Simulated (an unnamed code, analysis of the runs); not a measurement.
# Conductance against length: trans-(CH=CH)1 chain with isocyanide ends, between Au (111) faces with adatoms, and longer members, part 2 of 5

Wanted: G and thermopower along the series, and a fit against length.

unnamed code; DFT PBE, plane waves, PAW; relaxation of a junction, electrodes held but for their tips (the session's first sound run).

So far. Step 2 (Relaxation of the scattering region, 82 atoms, molecule …): The largest force component on a free atom ends at 0.048 eV/Å, under the limit of 0.05. The apex atoms end 9.98 Å apart, and their nearest bridge atoms lie at 1.98 Å (Au–C) and 1.98 Å (Au–C).

### 3. The open system, 82 atoms, molecule oligoene 1, isocyanide ends, units 1

This step: DFT PBE, plane waves, PAW; transmission of a junction between electrodes (unnamed code).

The cell is now read as a scatterer between two semi-infinite leads, named by two sites one period apart. The scattering states in its self-consistent potential are matched to the leads' states at each energy. A mesh across the current samples the surface zone of the faces.

File input.yaml:

```yaml
crystal:
  lattice:
    - [8.8246926292, 0.0, 0.0]
    - [4.4123463146, 7.6424079975, 0.0]
    - [0.0, 0.0, 31.3574573302]
  atoms:
    - { symbol: Au, position: [0.722222222, 0.722222222, 0.0] }
    - { symbol: Au, position: [0.722222222, 0.055555556, 0.0] }
    - { symbol: Au, position: [0.722222222, 0.388888889, 0.0] }
    - { symbol: Au, position: [0.055555556, 0.722222222, 0.0] }
    - { symbol: Au, position: [0.055555556, 0.055555556, 0.0] }
    - { symbol: Au, position: [0.055555556, 0.388888889, 0.0] }
    - { symbol: Au, position: [0.388888889, 0.722222222, 0.0] }
    - { symbol: Au, position: [0.388888889, 0.055555556, 0.0] }
    - { symbol: Au, position: [0.388888889, 0.388888889, 0.0] }
    - { symbol: Au, position: [0.833333333, 0.833333333, 0.076593491] }
    - { symbol: Au, position: [0.833333333, 0.166666667, 0.076593491] }
    - { symbol: Au, position: [0.833333333, 0.5, 0.076593491] }
    - { symbol: Au, position: [0.166666667, 0.833333333, 0.076593491] }
    - { symbol: Au, position: [0.166666667, 0.166666667, 0.076593491] }
    - { symbol: Au, position: [0.166666667, 0.5, 0.076593491] }
    - { symbol: Au, position: [0.5, 0.833333333, 0.076593491] }
    - { symbol: Au, position: [0.5, 0.166666667, 0.076593491] }
    - { symbol: Au, position: [0.5, 0.5, 0.076593491] }
    - { symbol: Au, position: [0.944444444, 0.944444444, 0.1531869815] }
    - { symbol: Au, position: [0.944444444, 0.277777778, 0.1531869815] }
    - { symbol: Au, position: [0.944444444, 0.611111111, 0.1531869815] }
    - { symbol: Au, position: [0.277777778, 0.944444444, 0.1531869815] }
    - { symbol: Au, position: [0.277777778, 0.277777778, 0.1531869815] }
    - { symbol: Au, position: [0.277777778, 0.611111111, 0.1531869815] }
    - { symbol: Au, position: [0.611111111, 0.944444444, 0.1531869815] }
    - { symbol: Au, position: [0.611111111, 0.277777778, 0.1531869815] }
    - { symbol: Au, position: [0.611111111, 0.611111111, 0.1531869815] }
    - { symbol: Au, position: [0.055555556, 0.055555556, 0.229780472] }
    - { symbol: Au, position: [0.055555556, 0.388888889, 0.229780472] }
    - { symbol: Au, position: [0.055555556, 0.722222222, 0.229780472] }
    - { symbol: Au, position: [0.388888889, 0.055555556, 0.229780472] }
    - { symbol: Au, position: [0.388888889, 0.388888889, 0.229780472] }
    - { symbol: Au, position: [0.388888889, 0.722222222, 0.229780472] }
    - { symbol: Au, position: [0.722222222, 0.055555556, 0.229780472] }
    - { symbol: Au, position: [0.722222222, 0.388888889, 0.229780472] }
    - { symbol: Au, position: [0.722222222, 0.722222222, 0.229780472] }
    - { symbol: Au, position: [0.5002669425, 0.5032290345, 0.3025098843] }
    - { symbol: C, position: [0.4923920987, 0.5008453587, 0.3656679146] }
    - { symbol: "N", position: [0.4808631104, 0.5008473928, 0.4034692747] }
    - { symbol: C, position: [0.4475733682, 0.4981799903, 0.4458196183] }
    - { symbol: C, position: [0.5524266318, 0.5018200097, 0.4775868908] }
    - { symbol: "N", position: [0.5191368896, 0.4991526072, 0.5199372344] }
    - { symbol: C, position: [0.5076079013, 0.4991546413, 0.5577385945] }
    - { symbol: H, position: [0.3294123557, 0.4934449674, 0.4534051673] }
    - { symbol: H, position: [0.6705876443, 0.5065550326, 0.4700013418] }
    - { symbol: Au, position: [0.4997330575, 0.4967709655, 0.6208966248] }
    - { symbol: Au, position: [0.277777778, 0.277777778, 0.693626037] }
    - { symbol: Au, position: [0.277777778, 0.611111111, 0.693626037] }
    - { symbol: Au, position: [0.277777778, 0.944444444, 0.693626037] }
    - { symbol: Au, position: [0.611111111, 0.277777778, 0.693626037] }
    - { symbol: Au, position: [0.611111111, 0.611111111, 0.693626037] }
    - { symbol: Au, position: [0.611111111, 0.944444444, 0.693626037] }
    - { symbol: Au, position: [0.944444444, 0.277777778, 0.693626037] }
    - { symbol: Au, position: [0.944444444, 0.611111111, 0.693626037] }
    - { symbol: Au, position: [0.944444444, 0.944444444, 0.693626037] }
    - { symbol: Au, position: [0.388888889, 0.388888889, 0.7702195275] }
    - { symbol: Au, position: [0.388888889, 0.722222222, 0.7702195275] }
    - { symbol: Au, position: [0.388888889, 0.055555556, 0.7702195275] }
    - { symbol: Au, position: [0.722222222, 0.388888889, 0.7702195275] }
    - { symbol: Au, position: [0.722222222, 0.722222222, 0.7702195275] }
    - { symbol: Au, position: [0.722222222, 0.055555556, 0.7702195275] }
    - { symbol: Au, position: [0.055555556, 0.388888889, 0.7702195275] }
    - { symbol: Au, position: [0.055555556, 0.722222222, 0.7702195275] }
    - { symbol: Au, position: [0.055555556, 0.055555556, 0.7702195275] }
    - { symbol: Au, position: [0.5, 0.5, 0.846813018] }
    - { symbol: Au, position: [0.5, 0.833333333, 0.846813018] }
    - { symbol: Au, position: [0.5, 0.166666667, 0.846813018] }
    - { symbol: Au, position: [0.833333333, 0.5, 0.846813018] }
    - { symbol: Au, position: [0.833333333, 0.833333333, 0.846813018] }
    - { symbol: Au, position: [0.833333333, 0.166666667, 0.846813018] }
    - { symbol: Au, position: [0.166666667, 0.5, 0.846813018] }
    - { symbol: Au, position: [0.166666667, 0.833333333, 0.846813018] }
    - { symbol: Au, position: [0.166666667, 0.166666667, 0.846813018] }
    - { symbol: Au, position: [0.611111111, 0.611111111, 0.923406509] }
    - { symbol: Au, position: [0.611111111, 0.944444444, 0.923406509] }
    - { symbol: Au, position: [0.611111111, 0.277777778, 0.923406509] }
    - { symbol: Au, position: [0.944444444, 0.611111111, 0.923406509] }
    - { symbol: Au, position: [0.944444444, 0.944444444, 0.923406509] }
    - { symbol: Au, position: [0.944444444, 0.277777778, 0.923406509] }
    - { symbol: Au, position: [0.277777778, 0.611111111, 0.923406509] }
    - { symbol: Au, position: [0.277777778, 0.944444444, 0.923406509] }
    - { symbol: Au, position: [0.277777778, 0.277777778, 0.923406509] }
kpoints:
  mp_grid: { grid: [4, 4, 1] }
scf:
  occupations: { method: fermi_dirac, width: 0.1 }
hamiltonian:
  xc: pbe
output:
  transmission: { leads: [[73, 0]], e_range: [-0.7, 0.7], de: 0.035, kmesh: [4, 4] }
  dos: { projected: true, e_range: [-5, 4] }
  write_potential: true
  write_density: true
  volumetric_format: npy
```

Run with:

```sh
$ dft run input.yaml --threads 16 --pin off --max-ram 61440MiB --backend cuda --events-out ev --progress --plain --runs-dir out --max-vram 78GiB
```

Numbers of over 12 decimals in the logs are rounded to 6 here.

The log of the run:

```text
[...]
Crystal: 82 atoms, lattice volume = 2114.807 Å³
Basis set: ecut = 420 eV, 41319 PW (Γ)
Bands: 861, of which v1, the nominal top of the filled ones, is band 717 counted from 1 (716 counted from 0)
Symmetry: 2 space group operations
[...]
k-points: 10 of 16
[...]
SCF iter   1: F=—  HF=-974844.825027 eV  |F-HF|=—  |Δ(HF+E_count)|=         —  Δρ=4.72e-3  dr2=1.04e1  ethr=1.77e-3  ⟨swp⟩=6.0  Hψ=32329  notcnv=0  defer=596
[...]
SCF iter   6: F=—  HF=-974844.354014 eV  |F-HF|=—  |Δ(HF+E_count)|=   1.53e-3  Δρ=2.23e-4  dr2=5.16e-3  ethr=5.32e-6  ⟨swp⟩=1.8  Hψ=7608  notcnv=0  defer=996
[...]
SCF iter   9: F=—  HF=-974844.334841 eV  |F-HF|=—  |Δ(HF+E_count)|=   3.96e-6  Δρ=2.00e-5  dr2=5.82e-5  ethr=1.18e-8  ⟨swp⟩=2.0  Hψ=8601  notcnv=0  defer=995
[...]
SCF iter  11: F=-974844.334838 eV  HF=-974844.334838 eV  |F-HF|=2.96e-8  |Δ(HF+E_count)|=   1.67e-7  Δρ=1.13e-6  dr2=4.75e-8  ethr=6.97e-12  ⟨swp⟩=12.0  Hψ=45488  notcnv=0
SCF 1 converged in 11 iterations: F = -974844.334838 eV  dr2 = 4.75e-8
[...]
transmission: 49 of 490 steps passed
transmission: 100 of 490 steps passed
[...]
transmission: 490 of 490 steps passed
[...]
SCF converged after 11 iterations
[...]
--- Transmission ---
  basis      : 595 plane waves across, 49 finite elements along
  points     : 10, standing for a mesh of 4 x 4
  on the GPU : 9 of these points; the CPU solved the others: they were too small for the GPU, or it had no memory for them, could not solve them or had refused or failed an earlier call
  filling    : by the input's occupations and mesh, since the crystals that have channels conduct as metals do. If one of these is a semiconductor, that mesh has misplaced its level
  energies   : 41 from -0.700000 to 0.700000 eV about the Fermi level, 0.035000 eV apart; the leads are filled to 0.000000 eV, and channels, transmission and decay are at 0.000000 eV
  crystal 0  : Au9, at the sites [73, 0], period 2.4018 Å, over 19.21 Å; its Hamiltonian steps by up to 21.7 meV
    offset         : up to 0.0000 Å between an atom of the period and one for which it stands
    filled         : 1.1 meV over the level at which it is neutral
    channels       : 7.687500e0 a spin
    conductance    : 8.8297e14 S/m² at 300 K; may be off by some 0.1 % by where its bands' edges are placed, 11.4 % from the k-mesh, 0.0 % from the distance to neutral
  junction   : crystal 0 to crystal 0, -0.50 to 28.45 Å
    transmission   : 9.793071e-2 a spin
    conductance    : 1.2258e13 S/m² at 300 K (1.2510e13 on every other point, 1.2206e13 on every other energy)
    error estimate : 0.4 % from the energy spacing and 1.3 % from band edges of the leads and from resonances (wavevectors taken as independent; lower de), 5.1 % from the k-mesh, 33.9 % from the steps of its leads' Hamiltonians or their offsets (lay more layers), 0.9 % from the distance to neutral
    resistance     : 8.0446e-2 Ω µm² beyond half of each lead's own
```

It took 7.3 min on 1 × NVIDIA GB200 with 16 threads of Arm Neoverse V2, shared host; peak memory 18 GiB.

This step gave:

* energy at zero smearing: -974843.8458 eV
* transmission at the energy nearest the Fermi level, one spin: 0.09793
* step of the lead's Hamiltonian: 21.7 meV
* conductance of the junction: 0.1067 G₀
* conductance of the bulk lead, a 3×3 cell, mean over the mesh: 7.686 G₀
* channels of the bulk lead, one spin, mean over the mesh: 7.688

Table of transmission, one spin by energy, zero at the Fermi level:

| energy (eV) | transmission, one spin |
| --- | --- |
| -0.700 | 0.00553 |
| -0.665 | 0.00601 |
| -0.595 | 0.00709 |
| -0.560 | 0.00773 |
| -0.490 | 0.00935 |
| -0.455 | 0.0104 |
| -0.420 | 0.0121 |
| -0.350 | 0.0155 |
| -0.315 | 0.0177 |
| -0.280 | 0.0206 |
| -0.210 | 0.0283 |
| -0.175 | 0.0336 |
| -0.105 | 0.0491 |
| -0.070 | 0.0608 |
| -0.035 | 0.0764 |
| 0.000 | 0.0979 |
| 0.035 | 0.128 |
| 0.070 | 0.172 |
| 0.105 | 0.237 |
| 0.175 | 0.475 |
| 0.210 | 0.671 |
| 0.280 | 0.943 |
| 0.315 | 0.924 |
| 0.350 | 0.804 |
| 0.420 | 0.448 |
| 0.455 | 0.337 |
| 0.490 | 0.262 |
| 0.560 | 0.176 |
| 0.595 | 0.150 |
| 0.665 | 0.115 |
| 0.700 | 0.103 |

Open channels of the lead, one spin against energy, zero at the Fermi level:

| energy (eV) | open channels of the lead, one spin |
| --- | --- |
| -0.700 | 5.69 |
| -0.665 | 5.81 |
| -0.595 | 5.81 |
| -0.560 | 5.81 |
| -0.490 | 5.81 |
| -0.455 | 5.81 |
| -0.420 | 6.56 |
| -0.350 | 6.56 |
| -0.315 | 7.31 |
| -0.280 | 7.69 |
| -0.210 | 7.69 |
| -0.175 | 7.69 |
| -0.105 | 7.69 |
| -0.070 | 7.69 |
| -0.035 | 7.69 |
| 0.000 | 7.69 |
| 0.035 | 7.69 |
| 0.070 | 7.69 |
| 0.105 | 7.69 |
| 0.175 | 7.69 |
| 0.210 | 7.31 |
| 0.280 | 7.31 |
| 0.315 | 7.31 |
| 0.350 | 7.31 |
| 0.420 | 7.31 |
| 0.455 | 7.31 |
| 0.490 | 7.31 |
| 0.560 | 7.31 |
| 0.595 | 7.31 |
| 0.665 | 7.31 |
| 0.700 | 7.31 |

The planar mean of the electrostatic potential energy, less the Fermi level oscillates, so the rows of the table below give means over windows of 2.47 Å about each position, cut where the curve ends. Its first 14 maxima inside the range that stand out by 2 % of the span (Å: eV): 1.2: 0.892, 3.6: 0.924, 6.1: 0.823, 8.7: 3.27, 10.6: 4.12, 12.0: 3.31, 13.4: 2.99, 15.7: 3.02, 17.0: 3.29, 18.4: 4.10, 20.3: 3.26, 22.9: 0.967, 25.4: 0.883, 27.9: 0.635. Its minima: 2.5: -16.1, 4.8: -16.2, 7.3: -16.0, 9.4: 2.51, 11.6: 2.80, 12.8: 2.52, 14.1: 1.72, 16.3: 2.50, 17.4: 2.75, 19.6: 2.53, 21.8: -16.0, 24.2: -16.1, 26.6: -16.2, 29.0: -16.1.

Table of planar mean of the electrostatic potential energy, less the Fermi level by z; means over each step:

| z (Å) | planar mean of the electrostatic potential energy, less the Fermi level (eV) |
| --- | --- |
| 1.24 | -8.06 |
| 3.71 | -8.01 |
| 6.17 | -7.94 |
| 8.64 | -0.623 |
| 11.11 | 3.37 |
| 13.58 | 2.34 |
| 16.05 | 2.69 |
| 18.52 | 3.24 |
| 20.99 | -5.29 |
| 23.46 | -7.88 |
| 25.93 | -7.83 |
| 28.40 | -7.74 |
| 30.87 | -5.24 |

By hand: the program gives 1.2258 × 10^13 S/m² over the cell's cross-section of 67.44 Å² = 6.744 × 10^-19 m², so one cell conducts 8.267 × 10^-6 S. Divided by G0 = 2e²/h = 7.748 × 10^-5 S this is 0.107 G0, a resistance of 121 kΩ.

The conductance is 0.107 G₀. The value hangs on where a semilocal functional puts the molecule's levels, which is known only roughly. The lead's Hamiltonian steps by 21.7 meV, which the program lets pass, though it counts in the error estimate. The largest term of the program's error estimate is 34 %, from the steps of its leads' Hamiltonians or their offsets.

### 4. Landauer integrals, 82 atoms

This step: Landauer integrals over the computed T(E), interpolated linearly between its energies (analysis of the runs above).

Conductance and thermopower are moments of T(E) over the thermal window; sliding the window along E stands for a gate that leaves T(E) rigid.

Numbers from this step:

```yaml
conductance_at_300_k_interpolated_from_t_e: 0.1075 G₀
thermopower_at_300_k: -59.91 μV/K
lorenz_number_over_l0: 1.154
```

T(E) held rigid; rough near sharp steps of T(E). Conductance at 300 K against shift of the leads' level:

| shift of the leads' level (eV) | conductance at 300 K (G₀) |
| --- | --- |
| -0.350 | 0.0159 |
| -0.300 | 0.0195 |
| -0.250 | 0.0243 |
| -0.200 | 0.0309 |
| -0.150 | 0.0402 |
| -0.100 | 0.0538 |
| -0.050 | 0.0745 |
| 0.000 | 0.107 |
| 0.050 | 0.162 |
| 0.100 | 0.255 |
| 0.150 | 0.405 |
| 0.200 | 0.612 |
| 0.250 | 0.800 |
| 0.300 | 0.856 |
| 0.350 | 0.752 |

T(E) held rigid; rough near sharp steps of T(E). Table of thermopower at 300 K by shift of the leads' level:

| shift of the leads' level (eV) | thermopower at 300 K (μV/K) |
| --- | --- |
| -0.350 | -28.9 |
| -0.300 | -31.6 |
| -0.250 | -34.4 |
| -0.200 | -37.8 |
| -0.150 | -41.9 |
| -0.100 | -46.9 |
| -0.050 | -53.0 |
| 0.000 | -59.9 |
| 0.050 | -66.3 |
| 0.100 | -69.2 |
| 0.150 | -64.2 |
| 0.200 | -47.8 |
| 0.250 | -22.6 |
| 0.300 | 4.24 |
| 0.350 | 29.5 |

The two levels move by half the bias each and T(E) is held rigid. Table of current from the zero-bias T(E) by bias:

| bias (V) | current from the zero-bias T(E) (μA) |
| --- | --- |
| 0.000 | 0 |
| 0.100 | 0.861 |
| 0.200 | 1.90 |
| 0.300 | 3.34 |
| 0.400 | 5.43 |
| 0.500 | 8.30 |
| 0.600 | 11.7 |
| 0.700 | 14.9 |
| 0.800 | 17.5 |

By hand, Mott's formula: S = −(π²k²T/3e) d ln T/dE, and π²k²T/3e = 7.33 μV/K × eV at 300 K. The computed T is 0.0608 at -0.070 eV and 0.172 at +0.070 eV, so d ln T/dE ≈ 7.43 per eV and S ≈ -54.5 μV/K, against -59.9 from the integrals.

The thermopower is -59.9 μV/K. The Lorenz ratio is 1.15, where the Wiedemann-Franz law gives 1. These values rest on a semilocal level alignment and on the mesh across the current. Moving the level by up to 0.1 eV either way gives -69 to -47 μV/K.

(Part 2 of 5 ends here.)

[Logs are printed without paths, hosts, clocks, repeated set-up lines and the standing remarks that a program may print on its own settings, such as how far it seeks lower states.]

[Hosts, paths, dates, database ids (printed as entryN), source tags and the programs' standing remarks are cut or masked in the printed files.]
